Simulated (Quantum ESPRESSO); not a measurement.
# Strain and the band edges of CsLiH2 (invented, alpha-NaFeO2 type), part 2 of 3

Aim: how do the band edges of CsLiH2 (invented, alpha-NaFeO2 type) move and split under small strains? The cell was relaxed beforehand at this level; its volume lies 0.3 % under that of the starting entry.

Quantum ESPRESSO 7.5; DFT PBEsol, scalar-relativistic, plane waves, GBRV ultrasoft pseudopotentials.

So far. Step 2 (Ground state): At this level the gap is 1.74 eV on the k-mesh of the self-consistent run, which can miss the band edges. Step 3 (Curvature at the band edges): The refined gap is 1.670 eV, 69 meV under the value on the ground-state mesh, which misses an extremum. Spin–orbit coupling is left out, and with these heavy atoms it can move the edges and change the masses.

### Step 8. Ground state of the strained cell: along x, +1 %

A stretch along x gives the potentials and stresses for that axis.

The cell differs from the one that the last finished run ended in (a 6.617 → 6.689 Å, b 6.617 → 6.689 Å, c 6.617 → 6.684 Å, γ 31.3 → 31.6°).

Input file relax.in:

```
&CONTROL
  calculation   = 'relax'
  prefix        = 'x'
  outdir        = './tmp'
  pseudo_dir    = './pseudo'
  tprnfor       = .true.
  tstress       = .true.
  forc_conv_thr = 1.5d-04
  etot_conv_thr = 1.0d-06
  nstep         = 40
/
&SYSTEM
  ibrav       = 0
  nat         = 4
  ntyp        = 3
  ecutwfc     = 45.0
  ecutrho     = 270.0
  occupations = 'fixed'
  nbnd        = 9
/
&ELECTRONS
  conv_thr         = 1.0d-10
  mixing_beta      = 0.7
  electron_maxstep = 100
/
&IONS
/
ATOMIC_SPECIES
 Li      6.9400  Li.upf
 Cs    132.9055  Cs.upf
 H       1.0080  H.upf
CELL_PARAMETERS angstrom
     1.818573667    1.039558412    6.352109718
    -1.818573667    1.039558412    6.352109718
     0.000000000   -2.079116823    6.352109718
ATOMIC_POSITIONS crystal
 Li     0.000000000   0.000000000   0.000000000
 Cs     0.500000000   0.500000000   0.500000000
 H      0.275161709   0.275161709   0.275161709
 H      0.724838291   0.724838291   0.724838291
K_POINTS automatic
 6 6 6 0 0 0
```

Launch:

```
OMP_NUM_THREADS=1 mpirun -n 4 pw.x -nk 4 -in relax.in > relax.out
```

The log of the run:

```text
[banner, memory and clock lines left out]
Program PWSCF v.7.5

     Message from routine setup:
     using ibrav=0 with symmetry is DISCOURAGED, use correct ibrav instead

     G-vector sticks info

     bravais-lattice index     =            0
     lattice parameter (alat)  =      12.6396  a.u.
     unit-cell volume          =     486.2344 (a.u.)^3
     number of atoms/cell      =            4
     number of atomic types    =            3
     number of electrons       =        14.00
[...]
bfgs converged in  11 scf cycles and  10 bfgs steps
     (criteria: energy <  1.0E-06 Ry, force <  1.5E-04 Ry/Bohr)

     End of BFGS Geometry Optimization

     Final energy             =     -79.5856124029 Ry

     File ./tmp/x.bfgs deleted, as requested
Begin final coordinates

ATOMIC_POSITIONS (crystal)
[...]
H                0.2720708551        0.2720708551        0.2809150553
H                0.7279291449        0.7279291449        0.7190849447
End final coordinates

     XML data file, charge density, pseudopotentials, collected wavefunctions
[key lines of the parts left out:]
!    total energy              =     -79.58561240 Ry
convergence has been achieved in   4 iterations
```

Run time: 2.9 min. Hardware: 4 MPI ranks of Arm Neoverse V1, shared host; peak memory 0.2 GiB.

Relaxation path:

| step | energy less that of the first step (eV) | largest force (eV/Å) |
| --- | --- | --- |
| 1 | 0.0000 | 0.0182 |
| 2 | 0.0000 | 0.0179 |
| 3 | 0.0000 | 0.0174 |
| 4 | 0.0000 | 0.0168 |
| 5 | -0.0001 | 0.0159 |
| 6 | -0.0001 | 0.0145 |
| 7 | -0.0002 | 0.0124 |
| 8 | -0.0002 | 0.0094 |
| 9 | -0.0003 | 0.0054 |
| 10 | -0.0003 | 0.0035 |
| 11 | -0.0003 | 0.0033 |

The atoms that moved most (Å):

| atom | dx | dy | dz | length |
| --- | --- | --- | --- | --- |
| H4 | 0.000 | 0.018 | 0.003 | 0.019 |
| H3 | 0.000 | -0.018 | -0.003 | 0.019 |

Final coordinates:

```
CELL_PARAMETERS angstrom
1.81857 1.03956 6.35211
-1.81857 1.03956 6.35211
0.00000 -2.07912 6.35211
ATOMIC_POSITIONS crystal
Li 0.00000 0.00000 0.00000
Cs 0.50000 0.50000 0.50000
H 0.27207 0.27207 0.28092
H 0.72793 0.72793 0.71908
```

From the first step to the last the energy fell by 0.000 eV, and the largest move was 0.019 Å (H3 and 1 other atom alike).

### Step 9. Strained cell: along x, +1 %

Input file bands.in:

```
&CONTROL
  verbosity = 'high'
  calculation   = 'bands'
  prefix        = 'x'
  outdir        = './tmp'
  pseudo_dir    = './pseudo'
/
&SYSTEM
  nbnd = 14
  ibrav       = 0
  nat         = 4
  ntyp        = 3
  ecutwfc     = 45.0
  ecutrho     = 270.0
  occupations = 'fixed'
/
&ELECTRONS
  diago_full_acc = .true.
  diago_thr_init = 1.0d-9
  conv_thr         = 1.0d-10
  mixing_beta      = 0.7
  electron_maxstep = 100
/
ATOMIC_SPECIES
 Li      6.9400  Li.upf
 Cs    132.9055  Cs.upf
 H       1.0080  H.upf
CELL_PARAMETERS angstrom
     1.818573667    1.039558412    6.352109718
    -1.818573667    1.039558412    6.352109718
     0.000000000   -2.079116823    6.352109718
ATOMIC_POSITIONS crystal
 Li     0.000000000   0.000000000   0.000000000
 Cs     0.500000000   0.500000000   0.500000000
 H      0.272070855   0.272070855   0.280915055
 H      0.727929145   0.727929145   0.719084945
K_POINTS crystal
 10
   0.000000000  0.500000000  0.500000000 1
   0.500000000  0.000000000  0.500000000 1
   0.500000000  0.500000000  0.000000000 1
   0.000000000  0.000000000  0.500000000 1
   0.000000000  0.500000000  0.000000000 1
   0.500000000  0.000000000  0.000000000 1
   0.000000000  0.000000000  0.000000000 1
  -0.123491167 -0.123491167  0.435910810 1
  -0.123491167  0.435910810 -0.123491167 1
   0.435910810 -0.123491167 -0.123491167 1
```

Launch:

```
OMP_NUM_THREADS=1 mpirun -n 4 pw.x -nk 4 -in bands.in > bands.out
```

The log of the run:

```text
[banner, memory and clock lines left out]
Program PWSCF v.7.5

     Atomic positions and unit cell read from directory:
     ./tmp/x.save/

     Message from routine setup:
     using ibrav=0 with symmetry is DISCOURAGED, use correct ibrav instead

     G-vector sticks info

     bravais-lattice index     =            0
     lattice parameter (alat)  =      12.6396  a.u.
     unit-cell volume          =     486.2344 (a.u.)^3
     number of atoms/cell      =            4
     number of atomic types    =            3
     number of electrons       =        14.00
[...]
k = 0.0000 1.0723 0.3510 (  2474 PWs)   bands (ev):

   -41.0849 -18.0257  -6.7588  -4.6435  -4.5502   2.4369   2.6247   5.2379
     7.9436   8.6145   9.4575  10.6718  11.1784  11.5642

          k = 0.0000-1.0723 0.1755 (  2476 PWs)   bands (ev):

   -41.0849 -18.0258  -6.7577  -4.6243  -4.5493   1.7273   3.6113   5.3241
     6.5115   8.4377   9.8578  11.1490  12.6680  13.7250

     [... levels at further points cut ...]
          k = 1.0287 0.5999 0.0663 (  2468 PWs)   bands (ev):

   -41.0850 -18.0642  -6.6640  -4.6789  -4.4633   1.7153   3.5625   5.4151
     6.5642   8.6064  10.0826  10.6467  12.8231  13.3360

     XML data file, pseudopotentials, collected wavefunctions
```

It took 8.3 s on 4 MPI ranks; peak memory 0.2 GiB; 33 s of CPU time.

From the highest filled level of the list; bands 1 to 7 are filled. Levels at the listed points:

| k1 | k2 | k3 | band 5 (eV) | band 6 (eV) | band 7 (eV) | band 8 (eV) | band 9 (eV) | band 10 (eV) |
| --- | --- | --- | --- | --- | --- | --- | --- | --- |
| 0 | 0.5 | 0.5 | -8.102 | -1.236 | -0.9866 | 1.669 | 4.325 | 4.923 |
| 0.5 | 0 | 0.5 | -8.102 | -1.236 | -0.9866 | 1.669 | 4.325 | 4.923 |
| 0.5 | 0.5 | 0 | -8.167 | -1.18 | -0.9923 | 1.621 | 4.327 | 4.997 |
| 0 | 0 | 0.5 | -8.166 | -1.89 | -0.0057 | 1.707 | 2.894 | 4.821 |
| 0 | 0.5 | 0 | -8.101 | -1.895 | -0.07 | 1.739 | 2.88 | 4.888 |
| 0.5 | 0 | 0 | -8.101 | -1.895 | -0.07 | 1.739 | 2.88 | 4.888 |
| 0 | 0 | 0 | -7.416 | -3.21 | -0.0399 | 2.297 | 5.342 | 5.524 |
| -0.1235 | -0.1235 | 0.4359 | -8.144 | -1.894 | 0 | 1.766 | 2.965 | 4.953 |
| -0.1235 | 0.4359 | -0.1235 | -8.08 | -1.902 | -0.0545 | 1.798 | 2.947 | 4.989 |
| 0.4359 | -0.1235 | -0.1235 | -8.08 | -1.902 | -0.0545 | 1.798 | 2.947 | 4.989 |

### Step 10. Ground state of the strained cell: along x, -1 %

The opposite sign, so that central differences cancel the even orders.

The cell differs from the one that the last finished run ended in (γ 31.6 → 31.0°; other edges change by under 0.2 %).

relax.in, as its differences from that of step 8:

```diff
@@ -32,4 +32,4 @@
 CELL_PARAMETERS angstrom
-     1.818573667    1.039558412    6.352109718
-    -1.818573667    1.039558412    6.352109718
+     1.782562307    1.039558412    6.352109718
+    -1.782562307    1.039558412    6.352109718
      0.000000000   -2.079116823    6.352109718
```

Launch:

```
OMP_NUM_THREADS=1 mpirun -n 4 pw.x -nk 4 -in relax.in > relax.out
```

The log of the run:

```text
[banner, memory and clock lines left out]
Program PWSCF v.7.5

     Message from routine setup:
     using ibrav=0 with symmetry is DISCOURAGED, use correct ibrav instead

     G-vector sticks info

     bravais-lattice index     =            0
     lattice parameter (alat)  =      12.6213  a.u.
     unit-cell volume          =     476.6059 (a.u.)^3
     number of atoms/cell      =            4
     number of atomic types    =            3
     number of electrons       =        14.00
[...]
bfgs converged in  11 scf cycles and  10 bfgs steps
     (criteria: energy <  1.0E-06 Ry, force <  1.5E-04 Ry/Bohr)

     End of BFGS Geometry Optimization

     Final energy             =     -79.5856020421 Ry

     File ./tmp/x.bfgs deleted, as requested
Begin final coordinates

ATOMIC_POSITIONS (crystal)
[...]
H                0.2780079677        0.2780079677        0.2699160227
H                0.7219920323        0.7219920323        0.7300839773
End final coordinates

     XML data file, charge density, pseudopotentials, collected wavefunctions
[key lines of the parts left out:]
!    total energy              =     -79.58560204 Ry
convergence has been achieved in   5 iterations
```

Elapsed: 2.9 min, on 4 MPI ranks; peak memory 0.2 GiB; 12 min of CPU time.

Relaxation path:

| step | energy less that of the first step (eV) | largest force (eV/Å) |
| --- | --- | --- |
| 1 | 0.0000 | 0.0182 |
| 2 | 0.0000 | 0.0179 |
| 3 | 0.0000 | 0.0174 |
| 4 | 0.0000 | 0.0167 |
| 5 | -0.0001 | 0.0157 |
| 6 | -0.0001 | 0.0142 |
| 7 | -0.0002 | 0.0120 |
| 8 | -0.0002 | 0.0089 |
| 9 | -0.0003 | 0.0049 |
| 10 | -0.0003 | 0.0040 |
| 11 | -0.0003 | 0.0039 |

The atoms that moved most (Å):

| atom | dx | dy | dz | length |
| --- | --- | --- | --- | --- |
| H4 | 0.000 | -0.017 | -0.003 | 0.017 |
| H3 | 0.000 | 0.017 | 0.003 | 0.017 |

Final coordinates:

```xyz
4
Lattice="1.7826 1.0396 6.3521 -1.7826 1.0396 6.3521 0.0000 -2.0791 6.3521" Properties=species:S:1:pos:R:3 pbc="T T T"
Li    0.0000    0.0000    0.0000
Cs    0.0000    0.0000    9.5282
H     0.0000    0.0168    5.2464
H     0.0000   -0.0168   13.8099
```

First to last step the energy falls by 0.000 eV; the largest move, 0.017 Å, is that of H4 and 1 other atom alike.

### Step 11. Strained cell: along x, -1 %

bands.in, as its differences from that of step 9:

```diff
@@ -28,4 +28,4 @@
 CELL_PARAMETERS angstrom
-     1.818573667    1.039558412    6.352109718
-    -1.818573667    1.039558412    6.352109718
+     1.782562307    1.039558412    6.352109718
+    -1.782562307    1.039558412    6.352109718
      0.000000000   -2.079116823    6.352109718
@@ -34,4 +34,4 @@
  Cs     0.500000000   0.500000000   0.500000000
- H      0.272070855   0.272070855   0.280915055
- H      0.727929145   0.727929145   0.719084945
+ H      0.278007968   0.278007968   0.269916023
+ H      0.721992032   0.721992032   0.730083977
 K_POINTS crystal
```

Launch:

```
OMP_NUM_THREADS=1 mpirun -n 4 pw.x -nk 4 -in bands.in > bands.out
```

The log of the run:

```text
[banner, memory and clock lines left out]
Program PWSCF v.7.5

     Atomic positions and unit cell read from directory:
     ./tmp/x.save/

     Message from routine setup:
     using ibrav=0 with symmetry is DISCOURAGED, use correct ibrav instead

     G-vector sticks info

     bravais-lattice index     =            0
     lattice parameter (alat)  =      12.6213  a.u.
     unit-cell volume          =     476.6059 (a.u.)^3
     number of atoms/cell      =            4
     number of atomic types    =            3
     number of electrons       =        14.00
[...]
k = 0.0000 1.0708 0.3505 (  2414 PWs)   bands (ev):

   -40.8534 -17.9254  -6.7249  -4.5330  -4.3082   2.4898   2.7597   5.4191
     8.0707   8.6976   9.5480  11.0662  11.4889  12.0255

          k = 0.0000-1.0708 0.1752 (  2420 PWs)   bands (ev):

   -40.8534 -17.9256  -6.7239  -4.5135  -4.3074   1.8354   3.6794   5.4738
     6.5905   8.7409  10.2828  11.2013  12.9083  14.0703

     [... levels at further points cut ...]
          k = 1.0480 0.5990 0.0662 (  2433 PWs)   bands (ev):

   -40.8534 -17.9275  -6.6503  -4.5347  -4.3541   1.8401   3.7495   5.5007
     6.6774   8.7907  10.2389  10.7989  13.1331  13.5996

     XML data file, pseudopotentials, collected wavefunctions
```

Elapsed: 8.4 s, on 4 MPI ranks; peak memory 0.2 GiB.

From the highest filled level of the list; bands 1 to 7 are filled. Levels at the listed points:

| k1 | k2 | k3 | band 5 (eV) | band 6 (eV) | band 7 (eV) | band 8 (eV) | band 9 (eV) | band 10 (eV) |
| --- | --- | --- | --- | --- | --- | --- | --- | --- |
| 0 | 0.5 | 0.5 | -8.127 | -1.205 | -0.9929 | 1.618 | 4.328 | 5.021 |
| 0.5 | 0 | 0.5 | -8.127 | -1.205 | -0.9929 | 1.618 | 4.328 | 5.021 |
| 0.5 | 0.5 | 0 | -8.058 | -1.26 | -0.9898 | 1.67 | 4.321 | 4.948 |
| 0 | 0 | 0.5 | -8.057 | -1.914 | -0.0701 | 1.724 | 2.841 | 4.991 |
| 0 | 0.5 | 0 | -8.127 | -1.906 | -0.0075 | 1.688 | 2.856 | 4.93 |
| 0.5 | 0 | 0 | -8.127 | -1.906 | -0.0075 | 1.688 | 2.856 | 4.93 |
| 0 | 0 | 0 | -7.347 | -3.244 | -0.0272 | 2.341 | 5.372 | 5.56 |
| -0.1235 | -0.1235 | 0.4359 | -8.035 | -1.92 | -0.0534 | 1.787 | 2.91 | 5.07 |
| -0.1235 | 0.4359 | -0.1235 | -8.104 | -1.909 | 0 | 1.751 | 2.928 | 5.041 |
| 0.4359 | -0.1235 | -0.1235 | -8.104 | -1.909 | 0 | 1.751 | 2.928 | 5.041 |

### Step 12. Ground state of the strained cell: along z, +1 %

A stretch along z gives the potentials and stresses for that axis.

The cell differs from the one that the last finished run ended in (a 6.679 → 6.744 Å, b 6.679 → 6.744 Å, c 6.684 → 6.744 Å, α 31.2 → 31.0°, β 31.2 → 31.0°).

relax.in, as its differences from that of step 10:

```diff
@@ -32,5 +32,5 @@
 CELL_PARAMETERS angstrom
-     1.782562307    1.039558412    6.352109718
-    -1.782562307    1.039558412    6.352109718
-     0.000000000   -2.079116823    6.352109718
+     1.800567987    1.039558412    6.415630815
+    -1.800567987    1.039558412    6.415630815
+     0.000000000   -2.079116823    6.415630815
 ATOMIC_POSITIONS crystal
```

Launch:

```
OMP_NUM_THREADS=1 mpirun -n 4 pw.x -nk 4 -in relax.in > relax.out
```

The log of the run:

```text
[banner, memory and clock lines left out]
Program PWSCF v.7.5

     Message from routine setup:
     using ibrav=0 with symmetry is DISCOURAGED, use correct ibrav instead

     G-vector sticks info

     bravais-lattice index     =            0
     lattice parameter (alat)  =      12.7445  a.u.
     unit-cell volume          =     486.2344 (a.u.)^3
     number of atoms/cell      =            4
     number of atomic types    =            3
     number of electrons       =        14.00
[...]
bfgs converged in   8 scf cycles and   7 bfgs steps
     (criteria: energy <  1.0E-06 Ry, force <  1.5E-04 Ry/Bohr)

     End of BFGS Geometry Optimization

     Final energy             =     -79.5855671171 Ry

     File ./tmp/x.bfgs deleted, as requested
Begin final coordinates

ATOMIC_POSITIONS (crystal)
[...]
H                0.2747505904        0.2747505904        0.2747505904
H                0.7252494096        0.7252494096        0.7252494096
End final coordinates

     XML data file, charge density, pseudopotentials, collected wavefunctions
[key lines of the parts left out:]
!    total energy              =     -79.58556712 Ry
convergence has been achieved in   8 iterations
```

The job ended after 83 s (4 MPI ranks; peak memory 0.2 GiB; 5.5 min of CPU time).

### Step 13. Strained cell: along z, +1 %

bands.in, as its differences from that of step 11:

```diff
@@ -28,5 +28,5 @@
 CELL_PARAMETERS angstrom
-     1.782562307    1.039558412    6.352109718
-    -1.782562307    1.039558412    6.352109718
-     0.000000000   -2.079116823    6.352109718
+     1.800567987    1.039558412    6.415630815
+    -1.800567987    1.039558412    6.415630815
+     0.000000000   -2.079116823    6.415630815
 ATOMIC_POSITIONS crystal
@@ -34,4 +34,4 @@
  Cs     0.500000000   0.500000000   0.500000000
- H      0.278007968   0.278007968   0.269916023
- H      0.721992032   0.721992032   0.730083977
+ H      0.274750590   0.274750590   0.274750590
+ H      0.725249410   0.725249410   0.725249410
 K_POINTS crystal
```

Launch:

```
OMP_NUM_THREADS=1 mpirun -n 4 pw.x -nk 4 -in bands.in > bands.out
```

The log of the run:

```text
[banner, memory and clock lines left out]
Program PWSCF v.7.5

     Atomic positions and unit cell read from directory:
     ./tmp/x.save/

     Message from routine setup:
     using ibrav=0 with symmetry is DISCOURAGED, use correct ibrav instead

     G-vector sticks info

     bravais-lattice index     =            0
     lattice parameter (alat)  =      12.7445  a.u.
     unit-cell volume          =     486.2344 (a.u.)^3
     number of atoms/cell      =            4
     number of atomic types    =            3
     number of electrons       =        14.00
[...]
k = 0.0000 1.0812 0.3504 (  2488 PWs)   bands (ev):

   -41.0560 -18.0719  -6.8337  -4.6753  -4.5278   2.4034   2.6333   5.2509
     7.8916   8.5338   9.3664  10.7865  11.2109  11.7462

          k = 0.0000-1.0812 0.1752 (  2472 PWs)   bands (ev):

   -41.0560 -18.0720  -6.8327  -4.6580  -4.5270   1.7415   3.5643   5.3206
     6.4587   8.4829  10.0277  10.9952  12.6758  13.6989

     [... levels at further points cut ...]
          k = 1.0476 0.6049 0.0662 (  2470 PWs)   bands (ev):

   -41.0560 -18.0932  -6.7484  -4.6959  -4.5051   1.7339   3.5714   5.3820
     6.5282   8.5874  10.1209  10.5779  12.8598  13.2939

     XML data file, pseudopotentials, collected wavefunctions
```

It took 7.4 s on 4 MPI ranks; peak memory 0.2 GiB.

From the highest filled level of the list; bands 1 to 7 are filled. Levels at the listed points:

| k1 | k2 | k3 | band 5 (eV) | band 6 (eV) | band 7 (eV) | band 8 (eV) | band 9 (eV) | band 10 (eV) |
| --- | --- | --- | --- | --- | --- | --- | --- | --- |
| 0 | 0.5 | 0.5 | -8.099 | -1.168 | -0.9381 | 1.679 | 4.32 | 4.962 |
| 0.5 | 0 | 0.5 | -8.099 | -1.168 | -0.9381 | 1.679 | 4.32 | 4.962 |
| 0.5 | 0.5 | 0 | -8.099 | -1.168 | -0.9381 | 1.679 | 4.32 | 4.962 |
| 0 | 0 | 0.5 | -8.098 | -1.83 | -0.0071 | 1.749 | 2.887 | 4.912 |
| 0 | 0.5 | 0 | -8.098 | -1.83 | -0.0071 | 1.749 | 2.887 | 4.912 |
| 0.5 | 0 | 0 | -8.098 | -1.83 | -0.0071 | 1.749 | 2.887 | 4.912 |
| 0 | 0 | 0 | -7.386 | -3.165 | -0.0549 | 2.334 | 5.472 | 5.472 |
| -0.1235 | -0.1235 | 0.4359 | -8.076 | -1.837 | 0 | 1.811 | 2.957 | 5.016 |
| -0.1235 | 0.4359 | -0.1235 | -8.076 | -1.837 | 0 | 1.811 | 2.957 | 5.016 |
| 0.4359 | -0.1235 | -0.1235 | -8.076 | -1.837 | 0 | 1.811 | 2.957 | 5.016 |

### Step 14. Ground state of the strained cell: along z, -1 %

The opposite sign, so that central differences cancel the even orders.

The cell differs from the one that the last finished run ended in (a 6.744 → 6.623 Å, b 6.744 → 6.623 Å, c 6.744 → 6.623 Å, α 31.0 → 31.5°, β 31.0 → 31.5°, γ 31.0 → 31.5°).

relax.in, as its differences from that of step 12:

```diff
@@ -32,5 +32,5 @@
 CELL_PARAMETERS angstrom
-     1.800567987    1.039558412    6.415630815
-    -1.800567987    1.039558412    6.415630815
-     0.000000000   -2.079116823    6.415630815
+     1.800567987    1.039558412    6.288588621
+    -1.800567987    1.039558412    6.288588621
+     0.000000000   -2.079116823    6.288588621
 ATOMIC_POSITIONS crystal
```

Launch:

```
OMP_NUM_THREADS=1 mpirun -n 4 pw.x -nk 4 -in relax.in > relax.out
```

The log of the run:

```text
[banner, memory and clock lines left out]
Program PWSCF v.7.5

     Message from routine setup:
     using ibrav=0 with symmetry is DISCOURAGED, use correct ibrav instead

     G-vector sticks info

     bravais-lattice index     =            0
     lattice parameter (alat)  =      12.5164  a.u.
     unit-cell volume          =     476.6059 (a.u.)^3
     number of atoms/cell      =            4
     number of atomic types    =            3
     number of electrons       =        14.00
[...]
bfgs converged in   8 scf cycles and   7 bfgs steps
     (criteria: energy <  1.0E-06 Ry, force <  1.5E-04 Ry/Bohr)

     End of BFGS Geometry Optimization

     Final energy             =     -79.5855666495 Ry

     File ./tmp/x.bfgs deleted, as requested
Begin final coordinates

ATOMIC_POSITIONS (crystal)
[...]
H                0.2755962721        0.2755962721        0.2755962721
H                0.7244037279        0.7244037279        0.7244037279
End final coordinates

     XML data file, charge density, pseudopotentials, collected wavefunctions
[key lines of the parts left out:]
!    total energy              =     -79.58556665 Ry
convergence has been achieved in   8 iterations
```

It took 86 s on 4 MPI ranks; peak memory 0.2 GiB.

[end of part 2 of 3]

[Launcher and loader lines and one remark on files are left out of these logs.]

[Logs are printed without paths, hosts, clocks, repeated set-up lines and the standing remarks that a program may print on its own settings, such as how far it seeks lower states.]

[Hosts, paths, dates, database ids (printed as entryN), source tags and the programs' standing remarks are cut or masked in the printed files.]
